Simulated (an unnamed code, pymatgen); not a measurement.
# Powder indexing, worked

The list is the powder pattern of one crystalline phase, taken with neutrons of λ = 1.622 Å. It contains W and Ge. Its calculated density is 16.39 g/cm³.

Calculated pattern (pymatgen): kinematic powder neutron diffraction, constant wavelength, bound coherent scattering lengths of natural elements, Lorentz factor 1/(sin² θ cos θ), nuclear scattering alone, no thermal factor. Listed are all lines between 10° and 90°.

```csv
2θ (°),d (Å),I
25.665,3.6515,3.6
29.720,3.1623,2.1
42.531,2.2361,100.0
50.338,1.9069,3.2
52.745,1.8257,1.0
61.717,1.5811,27.1
67.966,1.4509,2.0
69.984,1.4142,1.9
77.835,1.2910,79.8
83.565,1.2172,2.1
```

**Task.** Index the lines, give the cell and say what the absences tell of the space group.

Take 1/d² = (2 sin θ/λ)² for each line. The values are whole multiples N of one number, 0.025000 Å⁻², so the metric is cubic with N = h² + k² + l².

```
2θ (°)  1/d² (Å⁻²)   N       hkl  a = d√N (Å)
25.665     0.07500   3       111       6.3246
29.720     0.10000   4       200       6.3246
42.531     0.20000   8       220       6.3246
50.338     0.27500  11       311       6.3246
52.745     0.30000  12       222       6.3245
61.717     0.40000  16       400       6.3246
67.966     0.47501  19       331       6.3245
69.984     0.50000  20       420       6.3246
77.835     0.60001  24       422       6.3245
83.565     0.67500  27  511, 333       6.3246
```

Cell: a = 6.3245 Å; volume 253.0 Å³.

All indices obey h, k, l all odd or all even, so the lattice is face-centred (F). The space group sets no further condition on zones or rows. Absences alone leave F23, Fm-3, F432, F-43m and Fm-3m; intensities must choose among them.

The cell's mass is ρV/1.6605 = 2497 u, which 4 × GeW3 (624.16 u each) matches.

Structure used (GeW₃, Fm-3m (no. 225)):

```csv
site,atom,x,y,z
4a,W,0,0,0
8c,W,1/4,3/4,3/4
4b,Ge,1/2,0,0
```

A made-up structure: cell and coordinates come from a PBE relaxation of a made-up starting structure.

Wall times of the underlying runs (GeW3), all on 4 threads of AMD EPYC 7B13 (Zen 3), shared host:

| program | run | level | atoms | k-mesh | cutoff | wall time |
| --- | --- | --- | --- | --- | --- | --- |
| pymatgen | neutron powder pattern | – | – | – | – | 1.8 s |
| unnamed code | cell relaxation | PBE | 4 | 7×7×7 | 420 eV | 4 s |

[Logs are printed without paths, hosts, clocks, repeated set-up lines and the standing remarks that a program may print on its own settings, such as how far it seeks lower states.]

[A formula made up here can match a known compound.]
